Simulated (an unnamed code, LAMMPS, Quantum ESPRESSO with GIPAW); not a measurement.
# NMR parameters of a model of phosphosilicate glass, P2Si4Na4O15, part 2 of 2

LAMMPS, the unnamed code and Quantum ESPRESSO with GIPAW; PBE.

So far. Step 3 (Field gradients): The largest coupling is 8.0 MHz, on O17 (bridging P-O-Si).

## Step 6: Sites, surroundings and shifts

To read the numbers as a spectroscopist would, each atom is sorted by its first and second neighbours.

Reference lines, from the same functional and files: 29Si: δ = (307.6 − σ) / 1.246, zero at TMS, fitted to 11 measured sites in Al2Si2O5(OH)4, Al2SiO5, BaSiO3, Li2Si2O5, LiAlSi2O6, Mg3Si4O10(OH)2, Na2Si2O5, SiO2 and SrLi2SiO4 and others, with a scatter of 1.4 ppm (standard error over the points kept); 31P: δ = (280.8 − σ) / 1.327, zero at 85 % H3PO4, fitted to 6 measured sites in AlPO4, BPO4, CaHPO4·2H2O, GaPO4, Li3PO4 and NH4H2PO4, with a scatter of 0.93 ppm (standard error over the points kept); 17O: δ = (263.5 − σ) / 1.182, zero at liquid water, fitted to 7 measured sites in Al2O3, Li2SO4·H2O, MgO, Na2Si2O5 and SiO2, with a scatter of 5.0 ppm (standard error over the points kept). Those crystals were relaxed in atoms and cell by the unnamed code on the PAW set used for this model (soft_1). The σ that goes into the lines is σ_iso plus the shape term of a spherical sample, 7.2 ppm here. The silicon line rests on four-coordinate oxides alone. Of the shifts, some of 29Si (fitted from -108.5 to -68 ppm) and some of 31P (fitted from -29.55 to 10.8 ppm) lie beyond the fitted range, where the error can exceed the scatter.

The shieldings hold no macroscopic shape term. Neighbours count within bond cut-offs, each next neighbour once, also across a shared edge; Qn counts bridges to any network cation, and angles are those at anions between two network cations; modifiers count anions within a fixed reach (Li 2.6, Na and Ca 3.0, Sr 3.2, Ba 3.4, K 3.45 Å to O), and bonds to H stay out of an anion's mean; (×n) marks like atoms. Qn is a tetrahedron with n bridging anions; a number in brackets is a coordination number. C_Q is for 23Na and 17O.

```
atom       surroundings         further  mean bond (Å)  bridge angle (°)  σ_iso (ppm)  span (ppm)  δ_iso (ppm)  C_Q (MHz)   η_Q
  P1                 Q1       next 1 Si          1.572               125        265.4       162.1          6.2          -     -
  P2                 Q3       next 3 Si          1.554               140        314.0       202.6        -30.4          -     -
 Si3                 Q4  next 1 P, 3 Si          1.633               146        438.5        61.1       -110.8          -     -
 Si4                 Q4  next 1 P, 3 Si          1.639               140        430.2        61.6       -104.1          -     -
 Si5                 Q3  next 1 P, 2 Si          1.648               150        427.4       187.3       -101.9          -     -
 Si6                 Q3  next 1 P, 2 Si          1.643               134        414.3       157.9        -91.4          -     -
 Na7              Na[5]               -          2.596                 -        568.6        44.3            -      -5.63  0.19
 Na8              Na[6]               -          2.555                 -        557.6        29.6            -      -3.87  0.40
 Na9              Na[5]               -          2.429                 -        525.4        58.3            -      -5.36  0.84
Na10              Na[6]               -          2.518                 -        540.1        47.1            -      -4.89  0.93
 O11   non-bridging P-O       near 2 Na          1.543                 -        159.0        96.3         82.4      -5.94  0.14
 O12  non-bridging Si-O       near 2 Na          1.570                 -        197.3        59.0         49.9      -2.92  0.10
 O13    bridging P-O-Si       near 1 Na          1.635               131        151.4        90.5         88.8      -7.60  0.36
 O14   non-bridging P-O       near 2 Na          1.477                 -        151.9        75.9         88.4      -5.03  0.14
 O15   bridging Si-O-Si       near 1 Na          1.649               143        199.1        85.4         48.5      -6.10  0.39
 O16   bridging Si-O-Si       near 1 Na          1.640               164        212.8        96.7         36.8      -6.73  0.13
 O17    bridging P-O-Si       near 1 Na          1.626               145        173.6       115.5         70.0      -8.02  0.21
 O18  non-bridging Si-O       near 3 Na          1.560                 -        206.8        81.4         41.9      -3.15  0.05
 O19   bridging Si-O-Si       near 1 Na          1.641               130        187.6        67.1         58.2      -5.47  0.46
 O20   bridging Si-O-Si       near 1 Na          1.637               143        205.3        78.1         43.2      -6.33  0.39
 O21    bridging P-O-Si       near 1 Na          1.639               142        155.5       103.5         85.3      -7.72  0.17
 O22    bridging P-O-Si       near 1 Na          1.668               125        144.8       103.0         94.4      -6.48  0.59
 O23   non-bridging P-O       near 2 Na          1.542                 -        164.6        86.6         77.6      -5.65  0.19
 O24   bridging Si-O-Si       near 1 Na          1.634               146        200.0        77.2         47.7      -5.94  0.29
 O25   non-bridging P-O       near 2 Na          1.524                 -        155.1        98.4         85.7      -5.19  0.32
```

Gathered by surroundings (P_Q = |C_Q| (1 + η²/3)^½):

```
nucleus       surroundings  atoms  scale  mean (ppm)       range (ppm)  mean P_Q (MHz)
   29Si                 Q3      2  δ_iso       -96.7   -101.9 to -91.4               -
   29Si                 Q4      2  δ_iso      -107.5  -110.8 to -104.1               -
    31P                 Q1      1  δ_iso         6.2                 -               -
    31P                 Q3      1  δ_iso       -30.4                 -               -
   23Na              Na[5]      2  σ_iso       547.0    525.4 to 568.6            5.81
   23Na              Na[6]      2  σ_iso       548.9    540.1 to 557.6            4.76
    17O    bridging P-O-Si      4  δ_iso        84.6      70.0 to 94.4            7.61
    17O   non-bridging P-O      4  δ_iso        83.5      77.6 to 88.4            5.49
    17O   bridging Si-O-Si      5  δ_iso        46.9      36.8 to 58.2            6.24
    17O  non-bridging Si-O      2  δ_iso        45.9      41.9 to 49.9            3.04
```

Simulated spectrum: 29Si MAS at 30 kHz, 14.1 T (119.4 MHz), lines broadened by 4 ppm; rigid lattice, with dipolar and J couplings left out.

δ (ppm), intensity and a bar:
```
    -74.6       0.00 
    -76.2       0.00 
    -77.7       0.00 
    -79.2       0.00 
    -80.7       0.00 
    -82.2       0.01 
    -83.7       0.01 
    -85.3       0.02 
    -86.8       0.04 #
    -88.3       0.13 ####
    -89.8       0.39 ############
    -91.3       0.62 ###################
    -91.4       0.63 ###################
    -92.8       0.44 #############
    -94.3       0.17 #####
    -95.9       0.06 ##
    -97.4       0.07 ##
    -98.9       0.18 #####
   -100.4       0.50 ###############
   -101.9       0.90 ###########################
   -103.1       1.00 ##############################
   -103.4       0.99 ##############################
   -105.0       0.70 #####################
   -106.5       0.32 ##########
   -108.0       0.25 ########
   -109.5       0.49 ###############
   -110.8       0.64 ###################
   -111.0       0.64 ###################
   -112.5       0.38 ###########
   -114.1       0.12 ####
   -115.6       0.04 #
   -117.1       0.02 #
   -118.6       0.01 
   -120.1       0.01 
   -121.6       0.01 
   -123.2       0.01 
   -124.7       0.00 
   -126.2       0.00 
   -127.6       0.00
```

Well-separated maxima, weaker and overlapping ones left out (ppm: height): -91.4: 0.63, -103.1: 1.00, -110.8: 0.64.

Simulated spectrum: 31P MAS at 12.5 kHz, 14.1 T (243.2 MHz), lines broadened by 2 ppm; rigid lattice, with dipolar and J couplings left out.

δ (ppm), intensity and a bar:
```
    126.6       0.00 
    118.6       0.00 
    110.6       0.01 
    102.6       0.00 
     94.6       0.00 
     86.6       0.00 
     79.1       0.00 
     71.0       0.01 
     63.0       0.00 
     57.5       0.14 ####
     55.0       0.01 
     47.0       0.00 
     39.0       0.00 
     31.5       0.00 
     23.4       0.01 
     20.9       0.33 ##########
     15.4       0.01 
      7.4       0.41 ############
      6.4       1.00 ##############################
     -0.6       0.01 
     -8.6       0.00 
    -16.1       0.00 
    -24.1       0.00 
    -30.7       0.82 ########################
    -32.2       0.15 ####
    -40.2       0.00 
    -45.2       0.22 #######
    -48.2       0.01 
    -56.2       0.00 
    -63.7       0.00 
    -71.7       0.00 
    -79.8       0.02 
    -81.8       0.18 #####
    -87.8       0.00 
    -95.8       0.01 
   -103.8       0.00 
   -111.3       0.00 
   -119.3       0.00 
   -127.3       0.00 
   -133.4       0.08 ##
   -135.4       0.01 
   -143.4       0.00 
   -150.9       0.00
```

Well-separated maxima, weaker and overlapping ones left out (ppm: height): 57.5: 0.14, 20.9: 0.33, 6.4: 1.00, -30.7: 0.82, -45.2: 0.22, -81.8: 0.18, -133.4: 0.08. Spinning sidebands lie 51 ppm apart.

Simulated spectrum: 17O fast MAS, 20 T (115.5 MHz), central transition to second order, lines broadened by 12 ppm; rigid lattice, with dipolar and J couplings and satellite transitions left out.

δ (ppm), intensity and a bar:
```
    145.6       0.00 
    139.5       0.00 
    133.5       0.00 
    127.4       0.00 
    121.3       0.01 
    115.2       0.01 
    109.1       0.01 
    103.1       0.02 #
     97.0       0.05 #
     90.9       0.14 ####
     84.8       0.37 ###########
     78.8       0.70 #####################
     72.7       0.89 ###########################
     71.7       0.90 ###########################
     66.6       0.81 ########################
     60.5       0.70 #####################
     54.5       0.70 #####################
     48.4       0.86 ##########################
     42.3       0.99 ##############################
     40.8       1.00 ##############################
     36.2       0.94 ############################
     30.1       0.76 #######################
     24.1       0.60 ##################
     18.0       0.40 ############
     11.9       0.26 ########
      5.8       0.17 #####
     -0.2       0.08 ###
     -6.3       0.04 #
    -12.4       0.02 #
    -18.5       0.01 
    -24.6       0.01 
    -30.6       0.00 
    -36.7       0.00 
    -42.8       0.00 
    -48.9       0.00 
    -54.9       0.00 
    -61.0       0.00 
    -66.6       0.00
```

Well-separated maxima, weaker and overlapping ones left out (ppm: height): 71.7: 0.90, 40.8: 1.00.

## Step 7: What came out

```
non-bridging anions per network cation : 1.00
29Si in Q3                             : 2 atoms, mean δ_iso -96.7 ppm
29Si in Q4                             : 2 atoms, mean δ_iso -107.5 ppm
31P in Q1                              : 1 atom, mean δ_iso 6.2 ppm
31P in Q3                              : 1 atom, mean δ_iso -30.4 ppm
23Na, Na with 5 neighbours             : 2 atoms, mean σ_iso 547.0 ppm, mean P_Q 5.81 MHz
23Na, Na with 6 neighbours             : 2 atoms, mean σ_iso 548.9 ppm, mean P_Q 4.76 MHz
17O, bridging P-O-Si                   : 4 atoms, mean δ_iso 84.6 ppm, mean P_Q 7.61 MHz
17O, non-bridging P-O                  : 4 atoms, mean δ_iso 83.5 ppm, mean P_Q 5.49 MHz
17O, bridging Si-O-Si                  : 5 atoms, mean δ_iso 46.9 ppm, mean P_Q 6.24 MHz
17O, non-bridging Si-O                 : 2 atoms, mean δ_iso 45.9 ppm, mean P_Q 3.04 MHz
```

**Reading.** The 25 atoms fall into 10 classes of surroundings; 29Si covers δ_iso -110.8 to -91.4 ppm over Q3 and Q4. The mean 29Si shift falls with the number of bridging anions, by 11 ppm per bridge from Q3 to Q4, the order on which Qn assignments rest, though with so few atoms angles weigh in as well. The mean 31P shift falls with the number of bridging anions, by 18 ppm per bridge from Q1 to Q3, the order on which Qn assignments rest, though with so few atoms angles weigh in as well. Non-bridging oxygens have smaller couplings than bridging ones (mean P_Q 4.7 against 6.8 MHz), as their bonds to the modifiers are more ionic. Over the 5 sites of class bridging Si-O-Si, δ_iso falls with the mean bridging angle, by 0.60 ppm for each degree (correlation -0.93; few points, so a rough guide). The cell grew by 4.3 % in volume. A cell this small, quenched at 20 K/ps, samples local units but gives no reliable shares of them. Strain and the lack of motion tend to raise the couplings of tetrahedral and modifier sites above measured ones. In tests on four oxide crystals this set-up gave field gradients 4 to 9 % above those of a second PAW code at oxygen, and 6 % below at Al in corundum. The k mesh (2×2×2, shifted) is coarse and was not converged for this cell.

Wall times in the study that this comes from, which may hold more runs than are used here (Na4Si4P2O15, 25 atoms), on shared hosts:

| program | run | level | k-mesh | cutoff | hardware | wall time |
| --- | --- | --- | --- | --- | --- | --- |
| unnamed code | cell relaxation | PBE | 2×2×2 | 420 eV | 4 threads of Arm Neoverse V2 | 1.7 min |
| unnamed code | SCF and fields at the nuclei | PBE | 2×2×2 | 420 eV | 4 threads of Arm Neoverse V2 | 6.9 s |

Each time is that of one step. Some steps read the files of earlier runs, which need not all be listed here.

[Logs are printed without paths, hosts, clocks, repeated set-up lines and the standing remarks that a program may print on its own settings, such as how far it seeks lower states.]

[Hosts, paths, dates, database ids (printed as entryN), source tags and the programs' standing remarks are cut or masked in the printed files.]

[Where a shifted k mesh is named, it is that of the shielding runs; field gradients and relaxations by the unnamed code can have run on the unshifted mesh.]

[This study's Quantum ESPRESSO runs used a patched development version (8.0dev).]
